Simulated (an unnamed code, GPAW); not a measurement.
## A 5-layer slab of Ti(0001): work function by functional and basis

Aim: the work function of both faces of a 5-layer slab of Ti(0001), and its spread over functionals and bases.

Main program and level: GPAW 26.7.0 and the unnamed code; unnamed-code plane waves; slab in vacuum with a dipole correction, relaxation; PAW set soft_1, in the first sound run; inputs show where later runs differ.

### Step 1. The starting structure

The cell holds 5 atoms: 5 Ti. Its edges and angles: a = 2.950 Å, b = 2.950 Å, c = 23.369 Å, α = 90.0°, β = 90.0°, γ = 60.0°. Vacuum lies along c.

Structure file:

```cif
data_structure
_symmetry_space_group_name_H-M 'P 1'
_symmetry_Int_Tables_number 1
_cell_length_a 2.9500
_cell_length_b 2.9500
_cell_length_c 23.3692
_cell_angle_alpha 90.000
_cell_angle_beta 90.000
_cell_angle_gamma 60.000
_cell_volume 176.12
loop_
_atom_site_label
_atom_site_type_symbol
_atom_site_fract_x
_atom_site_fract_y
_atom_site_fract_z
_atom_site_occupancy
Ti1 Ti 0.00000 0.00000 0.29954 1
Ti2 Ti 0.66667 0.66667 0.39977 1
Ti3 Ti 0.00000 0.00000 0.50000 1
Ti4 Ti 0.66667 0.66667 0.60023 1
Ti5 Ti 0.00000 0.00000 0.70046 1
```

### Step 2. Relaxing the atoms

Forces are removed first; all later runs use this geometry. The lowest 2 atoms are held at bulk positions and keep their forces.

Contents of input.yaml:

```yaml
crystal:
  lattice:
    - [2.95, 0.0, 0.0]
    - [1.475, 2.5547749412, 0.0]
    - [0.0, 0.0, 23.3692]
  atoms:
    - { symbol: Ti, position: [0.0, 0.0, 0.2995395649] }
    - { symbol: Ti, position: [0.6666666667, 0.6666666667, 0.3997697824] }
    - { symbol: Ti, position: [0.0, 0.0, 0.5] }
    - { symbol: Ti, position: [0.6666666667, 0.6666666667, 0.6002302176] }
    - { symbol: Ti, position: [0.0, 0.0, 0.7004604351] }
kpoints:
  mp_grid: { grid: [12, 12, 1] }
hamiltonian:
  xc: pbe
  pseudopotentials: { kind: paw, paw: { folder: soft_1 } }
scf:
  occupations: { method: fermi_dirac, width: 0.1 }
efield:
  axis: 3
  dipole_correction: true
  ramp_width: 0.05
relax:
  f_tol: 0.02
  max_steps: 60
  constraints: [{ sites: [0, 1] }]
output:
  write_potential: true
  write_density: true
  volumetric_format: npy
```

Started as:

```sh
$ dft run input.yaml --threads 4 --pin off --max-ram 8192MiB --backend cpu --events-out ev --progress --plain --runs-dir out
```

Numbers of over 12 decimals in the logs are rounded to 6 here.

What it wrote:

```text
Engine: dft, aarch64-unknown-linux-gnu
Pseudopotentials: kind: paw
Pseudopotential: Ti, paw, valence charge 12, recommended cutoff 420 eV (normal), soft_1/Ti.paw
Functional definition: PBE
  parameter kappa = 0.804
  parameter beta = 0.066725
  exchange = pbe_x(kappa = kappa, mu = beta*pi^2/3)
  correlation = pbe_c(beta = beta)
Crystal: 5 atoms, lattice volume = 176.124 Å³
Basis set: ecut = 420 eV, 3355 PW (Γ), exchange–correlation on 40×40×320 points (8 copies of the dense FFT grid, shifted against one another)
Bands: 36, of which v1, the nominal top of the filled ones, is band 30 counted from 1 (29 counted from 0)
Symmetry: 6 space group operations
k-points: 19 of 144 (time reversal used)
Non-local potential: Ti, projectors of the file, l = 0: 3, l = 1: 2, l = 2: 3, l = 3: 1
PAW form: soft (Blöchl's): semilocal exchange-correlation on the pseudo side does not see the compensation charge
PAW one-centre angular grid: Ti, 590 points (default); XC on 64 Gauss nodes
Initial density: superposition of atomic densities (neutral atoms: chi_scale 0, normalization atom)
Initial wavefunctions: pseudopotential atomic-orbital guess
Functional: x = pbe(κ = 0.804, μ = 0.219515), c = pbe(β = 0.066725)
SCF iter   1: F=—  HF=-12500.340287 eV  |F-HF|=—  |Δ(HF+E_count)|=         —  Δρ=6.29e-2  dr2=1.05e2  ethr=3.10e-3  p=0.000 e·Å  D=3.97e-14 V/Å  ΔV_dip=-0.00 eV  dr2_dipole=2.03e-8  V_vac-E_F(+/−)=7.93/7.93 eV  ⟨swp⟩=9.2  Hψ=3232  notcnv=0
efield: sawtooth ramp at fractional position 0.9750 (placed from the atoms, in the widest stretch of the axis that holds none; the zero of the levels goes with the place), width 0.0500; the density the first Hamiltonian is built on has a dipole p = 0.000 e·Å; the dipole correction subtracts the counter field D = 3.97e-14 V/Å, which shifts the + side's vacuum level by -0.00 eV against the − side's; the planar-averaged density in the ramp window peaks in size at 2.5e-6 e/Å³
preconditioner: auto → LDOS  [metal: Δε(μ)=0.012 eV  Ē_g=2.616 eV  σ=0.100 eV  W_gap=0.03  n_scr=16 (ndim 8)  ℏωp=12.5 eV  f_vac=0.417  D(μ)=7.60/eV (n_scr^D=74)  β→1.0]
SCF iter   2: F=—  HF=-12499.978796 eV  |F-HF|=—  |Δ(HF+E_count)|=   3.61e-1  Δρ=6.56e-2  dr2=1.29e2  ethr=3.10e-3  p=0.000 e·Å  D=2.73e-6 V/Å  ΔV_dip=-0.00 eV  dr2_dipole=2.48e-5  V_vac-E_F(+/−)=1.73/1.73 eV  ⟨swp⟩=6.5  Hψ=5304  notcnv=0
automatic band count: the SCF goes on with 42 bands, as 36 were too few: the levels above may hold too much charge
SCF iter   3: F=—  HF=-12496.493189 eV  |F-HF|=—  |Δ(HF+E_count)|=    3.49e0  Δρ=8.40e-3  dr2=1.17e-1  ethr=3.10e-3  p=0.000 e·Å  D=7.01e-5 V/Å  ΔV_dip=-0.00 eV  dr2_dipole=5.76e-6  V_vac-E_F(+/−)=4.89/4.89 eV  ⟨swp⟩=4.5  Hψ=1981  notcnv=0
SCF iter   4: F=—  HF=-12496.514874 eV  |F-HF|=—  |Δ(HF+E_count)|=   2.17e-2  Δρ=4.55e-3  dr2=1.79e-1  ethr=1.94e-4  p=0.000 e·Å  D=1.57e-5 V/Å  ΔV_dip=-0.00 eV  dr2_dipole=2.14e-8  V_vac-E_F(+/−)=4.68/4.68 eV  ⟨swp⟩=2.3  Hψ=1380  notcnv=0
SCF iter   5: F=—  HF=-12496.513287 eV  |F-HF|=—  |Δ(HF+E_count)|=   1.59e-3  Δρ=1.37e-3  dr2=6.92e-3  ethr=1.94e-4  p=0.000 e·Å  D=2.63e-6 V/Å  ΔV_dip=-0.00 eV  dr2_dipole=3.93e-10  V_vac-E_F(+/−)=4.57/4.57 eV  ⟨swp⟩=2.2  Hψ=981  notcnv=0
SCF iter   6: F=—  HF=-12496.513410 eV  |F-HF|=—  |Δ(HF+E_count)|=   1.23e-4  Δρ=5.33e-4  dr2=3.72e-3  ethr=1.15e-5  p=-0.000 e·Å  D=-4.11e-7 V/Å  ΔV_dip=0.00 eV  dr2_dipole=5.96e-10  V_vac-E_F(+/−)=4.54/4.54 eV  ⟨swp⟩=2.4  Hψ=1186  notcnv=0
SCF iter   7: F=—  HF=-12496.513676 eV  |F-HF|=—  |Δ(HF+E_count)|=   2.67e-4  Δρ=3.86e-4  dr2=4.95e-4  ethr=6.19e-6  p=0.000 e·Å  D=2.86e-6 V/Å  ΔV_dip=-0.00 eV  dr2_dipole=4.76e-11  V_vac-E_F(+/−)=4.47/4.47 eV  ⟨swp⟩=1.8  Hψ=853  notcnv=0
SCF iter   8: F=—  HF=-12496.513660 eV  |F-HF|=—  |Δ(HF+E_count)|=   1.65e-5  Δρ=1.91e-4  dr2=3.08e-4  ethr=8.25e-7  p=0.000 e·Å  D=1.21e-6 V/Å  ΔV_dip=-0.00 eV  dr2_dipole=1.47e-10  V_vac-E_F(+/−)=4.44/4.44 eV  ⟨swp⟩=1.9  Hψ=1013  notcnv=0
SCF iter   9: F=—  HF=-12496.513657 eV  |F-HF|=—  |Δ(HF+E_count)|=   2.48e-6  Δρ=6.53e-5  dr2=3.78e-5  ethr=5.13e-7  p=0.000 e·Å  D=2.87e-7 V/Å  ΔV_dip=-0.00 eV  dr2_dipole=1.05e-10  V_vac-E_F(+/−)=4.43/4.43 eV  ⟨swp⟩=1.3  Hψ=828  notcnv=0
SCF iter  10: F=—  HF=-12496.513657 eV  |F-HF|=—  |Δ(HF+E_count)|=   3.72e-7  Δρ=3.24e-5  dr2=1.64e-5  ethr=1.67e-8  p=-0.000 e·Å  D=-2.59e-9 V/Å  ΔV_dip=0.00 eV  dr2_dipole=7.64e-12  V_vac-E_F(+/−)=4.42/4.42 eV  ⟨swp⟩=11.9  Hψ=6364  notcnv=0
SCF iter  11: F=-12496.513656 eV  HF=-12496.513657 eV  |F-HF|=8.12e-7  |Δ(HF+E_count)|=   5.87e-8  Δρ=7.60e-6  dr2=9.06e-7  ethr=1.67e-8  p=0.000 e·Å  D=5.42e-8 V/Å  ΔV_dip=-0.00 eV  dr2_dipole=3.81e-12  V_vac-E_F(+/−)=4.42/4.42 eV  ⟨swp⟩=10.9  Hψ=5176  notcnv=0
SCF 1 converged in 11 iterations: F = -12496.513656 eV  dr2 = 9.06e-7
  greatest PAW one-centre occupation: 0.999 electrons in one spin orbital (limit 2), on the Ti atom at site 2 (counted from 0), in its partial waves of l = 0
relax step   1: F+E_penalty+E_count = -12496.51365600 eV  Δ(F+E_penalty+E_count) = +0.000e0 eV  max|allowed force component| = 5.542e-1 eV/Å  Δτ_max = 0.0000 Å  (11 SCF iters, dr2 threshold 1.00e-5 eV, accepted)
Bands: 42, of which v1, the nominal top of the filled ones, is band 30 counted from 1 (29 counted from 0)
Initial density: handed on by an earlier stage of this run
Initial wavefunctions: those handed on with the density
SCF iter   1: F=—  HF=-12496.708889 eV  |F-HF|=—  |Δ(HF+E_count)|=         —  Δρ=1.71e-2  dr2=4.10e0  ethr=3.10e-3  p=-0.000 e·Å  D=-1.57e-6 V/Å  ΔV_dip=0.00 eV  dr2_dipole=4.30e-1  V_vac-E_F(+/−)=4.45/4.45 eV  ⟨swp⟩=5.2  Hψ=2184  notcnv=0
efield: sawtooth ramp at fractional position 0.9750 (handed on by an earlier solve), width 0.0500; the density the first Hamiltonian is built on has a dipole p = -0.000 e·Å; the dipole correction subtracts the counter field D = -1.57e-6 V/Å, which shifts the + side's vacuum level by +0.00 eV against the − side's; the planar-averaged density in the ramp window peaks in size at 1.2e-5 e/Å³
preconditioner: auto → LDOS  [metal: Δε(μ)=0.009 eV  Ē_g=2.861 eV  σ=0.100 eV  W_gap=0.02  n_scr=16 (ndim 8)  ℏωp=12.5 eV  f_vac=0.440  D(μ)=8.33/eV (n_scr^D=86)  β→1.0]
SCF iter   2: F=—  HF=-12496.581807 eV  |F-HF|=—  |Δ(HF+E_count)|=   1.27e-1  Δρ=6.84e-3  dr2=5.39e-1  ethr=3.10e-3  p=0.019 e·Å  D=1.98e-2 V/Å  ΔV_dip=-0.46 eV  dr2_dipole=2.44e-1  V_vac-E_F(+/−)=3.98/4.44 eV  ⟨swp⟩=2.5  Hψ=1236  notcnv=0
[...]
preconditioner: auto → LDOS  [metal: Δε(μ)=0.016 eV  Ē_g=2.825 eV  σ=0.100 eV  W_gap=0.04  n_scr=16 (ndim 8)  ℏωp=12.5 eV  f_vac=0.438  D(μ)=8.79/eV (n_scr^D=100)  β→1.0]
SCF iter   2: F=—  HF=-12496.570856 eV  |F-HF|=—  |Δ(HF+E_count)|=   2.29e-2  Δρ=2.23e-3  dr2=3.91e-2  ethr=2.37e-3  p=0.001 e·Å  D=1.11e-3 V/Å  ΔV_dip=-0.03 eV  dr2_dipole=1.10e-4  V_vac-E_F(+/−)=4.40/4.42 eV  ⟨swp⟩=1.8  Hψ=819  notcnv=0
SCF iter   3: F=—  HF=-12496.570444 eV  |F-HF|=—  |Δ(HF+E_count)|=   4.12e-4  Δρ=7.69e-4  dr2=5.28e-3  ethr=6.52e-5  p=0.002 e·Å  D=2.47e-3 V/Å  ΔV_dip=-0.06 eV  dr2_dipole=1.27e-5  V_vac-E_F(+/−)=4.36/4.42 eV  ⟨swp⟩=2.3  Hψ=1045  notcnv=0
SCF iter   4: F=—  HF=-12496.570057 eV  |F-HF|=—  |Δ(HF+E_count)|=   3.86e-4  Δρ=1.81e-4  dr2=1.30e-4  ethr=8.80e-6  p=0.002 e·Å  D=1.92e-3 V/Å  ΔV_dip=-0.04 eV  dr2_dipole=1.88e-5  V_vac-E_F(+/−)=4.38/4.42 eV  ⟨swp⟩=2.2  Hψ=1066  notcnv=0
SCF iter   5: F=—  HF=-12496.570058 eV  |F-HF|=—  |Δ(HF+E_count)|=   7.62e-7  Δρ=6.88e-5  dr2=1.26e-5  ethr=2.17e-7  p=0.002 e·Å  D=1.82e-3 V/Å  ΔV_dip=-0.04 eV  dr2_dipole=9.06e-7  V_vac-E_F(+/−)=4.38/4.42 eV  ⟨swp⟩=2.4  Hψ=1155  notcnv=0
SCF iter   6: F=-12496.570059 eV  HF=-12496.570062 eV  |F-HF|=3.21e-6  |Δ(HF+E_count)|=   4.17e-6  Δρ=3.20e-5  dr2=3.70e-6  ethr=1.32e-8  p=0.002 e·Å  D=1.73e-3 V/Å  ΔV_dip=-0.04 eV  dr2_dipole=9.54e-7  V_vac-E_F(+/−)=4.38/4.42 eV  ⟨swp⟩=11.8  Hψ=6825  notcnv=0
SCF 3 converged in 6 iterations: F = -12496.570059 eV  dr2 = 3.70e-6
  Residual-converged pass: ⟨swp⟩=1.1  Hψ=876  notcnv=0  max |occ|·‖R‖ = 7.1e-9 eV (tolerance 1.0e-8 eV)  dr2=3.70e-6  dr2_onsite=1.59e-7  max |Δocc| = 2.3e-11
relax step   3: F+E_penalty+E_count = -12496.57005919 eV  Δ(F+E_penalty+E_count) = -1.378e-2 eV  max|allowed force component| = 1.963e-2 eV/Å  Δτ_max = 0.0470 Å  (6 SCF iters, dr2 threshold 7.93e-6 eV, accepted)
[...]
relax step   4: F+E_penalty+E_count = -12496.57006319 eV  Δ(F+E_penalty+E_count) = -3.998e-6 eV  max|allowed force component| = 2.005e-2 eV/Å  Δτ_max = 0.0000 Å  (4 SCF iters, accepted)
SCF iter   1: F=—  HF=-12496.570509 eV  |F-HF|=—  |Δ(HF+E_count)|=         —  Δρ=1.27e-3  dr2=5.59e-2  ethr=1.11e-3  p=0.002 e·Å  D=1.70e-3 V/Å  ΔV_dip=-0.04 eV  dr2_dipole=2.40e-2  V_vac-E_F(+/−)=4.38/4.42 eV  ⟨swp⟩=1.8  Hψ=1147  notcnv=0
efield: sawtooth ramp at fractional position 0.9750 (handed on by an earlier solve), width 0.0500; the density the first Hamiltonian is built on has a dipole p = 0.002 e·Å; the dipole correction subtracts the counter field D = 1.70e-3 V/Å, which shifts the + side's vacuum level by -0.04 eV against the − side's; the planar-averaged density in the ramp window peaks in size at 8.5e-6 e/Å³
preconditioner: auto → LDOS  [metal: Δε(μ)=0.012 eV  Ē_g=2.815 eV  σ=0.100 eV  W_gap=0.03  n_scr=16 (ndim 8)  ℏωp=12.5 eV  f_vac=0.438  D(μ)=8.68/eV (n_scr^D=100)  β→1.0]
SCF iter   2: F=—  HF=-12496.570060 eV  |F-HF|=—  |Δ(HF+E_count)|=   4.50e-4  Δρ=3.26e-4  dr2=5.91e-4  ethr=9.31e-5  p=0.001 e·Å  D=1.42e-3 V/Å  ΔV_dip=-0.03 eV  dr2_dipole=1.53e-5  V_vac-E_F(+/−)=4.39/4.42 eV  ⟨swp⟩=1.0  Hψ=950  notcnv=0
SCF iter   3: F=—  HF=-12496.570058 eV  |F-HF|=—  |Δ(HF+E_count)|=   1.38e-6  Δρ=1.77e-4  dr2=1.22e-4  ethr=9.84e-7  p=0.002 e·Å  D=1.59e-3 V/Å  ΔV_dip=-0.04 eV  dr2_dipole=2.40e-6  V_vac-E_F(+/−)=4.38/4.42 eV  ⟨swp⟩=2.0  Hψ=1012  notcnv=0
SCF iter   4: F=—  HF=-12496.570046 eV  |F-HF|=—  |Δ(HF+E_count)|=   1.26e-5  Δρ=3.60e-5  dr2=8.46e-6  ethr=2.03e-7  p=0.002 e·Å  D=1.61e-3 V/Å  ΔV_dip=-0.04 eV  dr2_dipole=1.68e-7  V_vac-E_F(+/−)=4.38/4.42 eV  ⟨swp⟩=2.1  Hψ=1046  notcnv=0
SCF iter   5: F=—  HF=-12496.570155 eV  |F-HF|=—  |Δ(HF+E_count)|=   1.09e-4  Δρ=1.17e-5  dr2=1.51e-6  ethr=1.41e-8  p=0.002 e·Å  D=1.65e-3 V/Å  ΔV_dip=-0.04 eV  dr2_dipole=4.38e-7  V_vac-E_F(+/−)=4.38/4.42 eV  ⟨swp⟩=1.9  Hψ=1011  notcnv=0
SCF iter   6: F=-12496.570155 eV  HF=-12496.570155 eV  |F-HF|=3.20e-8  |Δ(HF+E_count)|=   2.52e-8  Δρ=4.01e-6  dr2=7.52e-8  ethr=1.67e-10  p=0.002 e·Å  D=1.68e-3 V/Å  ΔV_dip=-0.04 eV  dr2_dipole=1.09e-12  V_vac-E_F(+/−)=4.38/4.42 eV  ⟨swp⟩=9.5  Hψ=5503  notcnv=0
SCF 5 converged in 6 iterations: F = -12496.570155 eV  dr2 = 7.52e-8
relax step   5: F+E_penalty+E_count = -12496.57015526 eV  Δ(F+E_penalty+E_count) = -9.207e-5 eV  max|allowed force component| = 1.079e-3 eV/Å  Δτ_max = 0.0091 Å  (6 SCF iters, accepted)
NSCF: frozen V_eff on 19 k-points
the band table was solved once a step of the walk had ended and its energy, with any forces and stress, was formed, with the checks that follow a solve (4180 applications of the Hamiltonian). They found nothing against the state; the energy, forces and stress were not computed again (output.eigenvalues in the input reference)
WARN: The output density's exchange-correlation potential varies sharply where the density is thin. Do not read a vacuum level from v_tot or v_xc, or from such a field of the output density. On a cell that repeats whose density bears no net charge and no dipole along the vacuum's axis use v_es (v_loc + v_h of the components); under efield.dipole_correction with no amplitude use v_es + v_field, which holds any externa [...]
SCF converged after 6 iterations
Free energy (F): -12496.570155 eV
Harris-Foulkes:  -12496.570155 eV  (|F-HF|=3.20e-8)
Internal energy: -12496.284249 eV  (E = F + TS)
E sigma→0 (E₀):  -12496.427202 eV
Entropy (-TS):   -0.285907 eV (-57.181 meV/atom)
Fermi energy:    4.470176 eV
Dipole field:    D = 0.001676 V/Å  (p = 0.001631 e·Å, saw-weighted, corrected)
Work function:   Φ+ = 4.3811 eV   Φ− = 4.4203 eV
Levels:          The Fermi level and band energies are counted from a zero that moves with the ramp; work functions are not
--- Per-component energies (eV) ---
  E_band       = -1319.816452
  E_kinetic    = 1402.974871
  E_local      = -48435.359303  (includes V_loc(G=0)·N_el)
  E_nonlocal   = 303.167715
  E_hartree    = 23501.433860
  E_xc         = -578.055860
  E_vxc        = -723.528268  (∫ρ·V_xc dr)
  E_paw        = -5211.062822  (= ΣΔE_a)
  E_vpaw       = -869.925576  (= ΣTr[D̂ρ^β])
  E_aug_tail   = -0.000405  (compensation charges beyond the density's cutoff)
  E_efield     = 0.000001  (sawtooth field / dipole correction)
  E_vefield    = 0.002764  (∫n·V_field dr)
  E_ewald      = 16520.617693
  E_smearing   = -0.285907  (= −TS)
  E_closure    = -0.000000  (closes the sum)
  Σ components = -12496.570155   (vs F -12496.570155, Δ=0.00e0)
--- Forces (eV/Å), atoms counted from 1 ---
  atom   1  Ti     0.00000000    -0.00000000     0.54440185
  atom   2  Ti    -0.00000000     0.00000000    -0.54193695
  atom   3  Ti     0.00000000    -0.00000000    -0.00021972
  atom   4  Ti    -0.00000000     0.00000000    -0.00097333
  atom   5  Ti     0.00000000    -0.00000000    -0.00107868
  max |Σ_I F_I| component: 1.93e-4 eV/Å
--- Band table (eV; the first three rows and the last of 19) ---
  k-point 0: bands = [... 26 lower, 4.4175, 4.7700, 4.9490, 5.1015, 5.1015, 5.1565, 5.1565, 5.1698, ... 8 higher]
  k-point 1: bands = [... 26 lower, 4.4219, 4.5758, 4.7566, 4.9500, 5.0189, 5.0911, 5.2068, 5.2357, ... 8 higher]
  k-point 2: bands = [... 26 lower, 4.1480, 4.3118, 4.3928, 4.6064, 4.7375, 4.9514, 5.0935, 5.3267, ... 8 higher]
  k-point 18: bands = [... 26 lower, 3.3017, 3.6627, 3.8277, 4.2930, 4.4869, 4.5635, 4.5772, 4.5887, ... 8 higher]
--- Relaxed structure (5 steps of the walk, 5 accepted, 0 SCFs on fresh bases) ---
  F+E_penalty+E_count = -12496.57015526 eV   max|allowed force component| = 1.079e-3 eV/Å
  atoms:
    - { symbol: Ti, position: [0, 0, 0.2995395649] }
    - { symbol: Ti, position: [0.666667, 0.666667, 0.399770] }
    - { symbol: Ti, position: [0, 0, 0.499418] }
    - { symbol: Ti, position: [0.666667, 0.666667, 0.601396] }
    - { symbol: Ti, position: [0, 0, 0.694002] }
```

It took 15 s on 4 threads of Arm Neoverse V2, shared host; peak memory 0.58 GiB; 59 s of CPU time.

Step by step:

```csv
step,energy less that of the first step (eV),largest force component (eV/Å)
1,0.0000,0.5542
2,-0.0426,0.3563
3,-0.0564,0.0196
4,-0.0564,0.0200
5,-0.0565,0.0011
```

Forces are held to the 6 operations that the run works with; a distortion that breaks them can't arise in this run.

The atoms that moved most (Å):

```csv
atom,dx,dy,dz,length
Ti5,0.000,0.000,-0.151,0.151
Ti4,0.000,0.000,0.027,0.027
Ti3,0.000,0.000,-0.014,0.014
```

The relaxed structure:

```cif
data_structure
_symmetry_space_group_name_H-M 'P 1'
_symmetry_Int_Tables_number 1
_cell_length_a 2.9500
_cell_length_b 2.9500
_cell_length_c 23.3692
_cell_angle_alpha 90.000
_cell_angle_beta 90.000
_cell_angle_gamma 60.000
_cell_volume 176.12
loop_
_atom_site_label
_atom_site_type_symbol
_atom_site_fract_x
_atom_site_fract_y
_atom_site_fract_z
_atom_site_occupancy
Ti1 Ti 0.00000 0.00000 0.29954 1
Ti2 Ti 0.66667 0.66667 0.39977 1
Ti3 Ti 0.00000 0.00000 0.49942 1
Ti4 Ti 0.66667 0.66667 0.60140 1
Ti5 Ti 0.00000 0.00000 0.69400 1
```

Numbers from this step:

```
free energy             : -12496.5702 eV
smearing term TS        : 0.2859 eV
symmetry operations     : 6
upper work function     : 4.381 eV
lower work function     : 4.420 eV
dipole along the normal : 0.001631 e·Å
dipole field            : 0.001676 V/Å
vacuum level above      : 8.851 eV
vacuum level below      : 8.890 eV
```

The electrostatic potential energy of an electron (with the applied field's), less the Fermi level, planar mean oscillates, so the rows of the table below give means over windows of 2.34 Å about each position, cut where the curve ends. Its maxima inside the range that stand out by 2 % of the span (Å: eV): 8.2: -0.161, 10.5: -0.453, 12.9: -0.197, 15.2: -1.45. Its minima: 7.0: -14.1, 9.3: -13.9, 11.7: -13.8, 14.0: -13.8, 16.2: -14.0.

Electrostatic potential energy of an electron (with the applied field's), less the Fermi level, planar mean against z; means over each step:

z (Å), electrostatic potential energy of an electron (with the applied field's), less the Fermi level, planar mean (eV) and a bar from the least value:
```
     1.17        4.4 ##############################
     3.51        4.4 ##############################
     5.85       -2.4 ##############
     8.19       -7.2 ###
    10.53       -7.4 ##
    12.87       -7.1 ###
    15.21       -8.5 
    17.55       -1.1 #################
    19.89        4.3 ##############################
    22.23        4.4 ##############################
```

The valence density, planar mean oscillates, so the rows of the table below give means over windows of 2.34 Å about each position, cut where the curve ends. Its maxima inside the range that stand out by 2 % of the span (Å: e/Å³): 7.0: 1.53, 9.3: 1.53, 11.7: 1.54, 14.0: 1.53, 16.2: 1.54. Its minima: 8.2: 0.191, 10.5: 0.190, 12.9: 0.180, 15.2: 0.229.

Valence density, planar mean against z; means over each step:

```csv
z (Å),"valence density, planar mean (e/Å³)"
1.17,8.9e-6
3.51,0.00169
5.85,0.350
8.19,0.681
10.53,0.688
12.87,0.652
15.21,0.793
17.55,0.236
19.89,0.00115
22.23,6.3e-6
```

The relaxation lowered the energy of the cell by 0.0565 eV.

(Continued in part 2 of 3.)

[Logs are printed without paths, hosts, clocks, repeated set-up lines and the standing remarks that a program may print on its own settings, such as how far it seeks lower states.]

[Hosts, paths, dates, database ids (printed as entryN), source tags and the programs' standing remarks are cut or masked in the printed files.]
